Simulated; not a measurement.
Computed results, one entry a study.

**Structural relaxation of random rutile alloy of IrO2 and SiO2 (96 atoms)**

The cell holds 96 atoms: 4 Si, 64 O and 28 Ir. Cell: a = 8.916 Å, b = 8.916 Å, c = 12.372 Å, α = 90.0°, β = 90.0°, γ = 90.0°. It derives from IrO2 (rutile) and SiO2, repeated 2×2×4. rutile IrO2, 2 x 2 x 4 conventional cells, 4 of 32 Ir sites given to Si at random (x = 0.125), lattice by Vegard's rule (cell 4.458, 4.458, 3.093, 90, 90, 90); every coordinate displaced by a Gaussian of 0.07 A; then relaxed.

- method: Kohn-Sham DFT, PBEsol, PAW (set soft_2), plane waves
- program: unnamed code
- settings of one run: cutoff 420 eV, 2×2×1 k-mesh, Gaussian occupations, smearing width 0.025 eV
- cost: 3 runs, 90 s in all on 8 threads of AMD EPYC 9R45, shared host (the runs of this entry)
- notes: This run has no spin polarisation, although Ir can carry a moment. The host structure and its lattice constant were typed by rule, without a check against the phase diagram. The main run has no spin polarisation, so moments on Ir can’t form in it, and no Hubbard term. No spin–orbit coupling is included, so levels derived from the heavy atoms are approximate.
- energy change in the relaxation: -232.2 meV/atom
- r.m.s. displacement: 0.151 Å
- largest displacement: 0.39 Å
- free energy per atom: -3840.5571 eV/atom
- density: 11.01 g/cm³
- pressure: -1.251 GPa
- r.m.s. force component: 0.00528 eV/Å
- wall time of the 3 DFT runs: 90 s

Relaxation lowers the energy by 232 meV/atom and moves atoms by 0.15 Å r.m.s.; the r.m.s. force component goes from 2.5 to 0.0053 eV/Å, the pressure goes from 11 to -1.3 GPa. By the final cutoffs 0 of 191 bonded pairs parted and 1 joined. The r.m.s. move is of the size of the random displacements put into the start (0.121 Å r.m.s. in three dimensions). From the first step to the last the energy fell by 22.287 eV, and the largest move was 0.39 Å (O47).

[Hosts, paths, dates, database ids (printed as entryN), source tags and the programs' standing remarks are cut or masked in the printed files.]
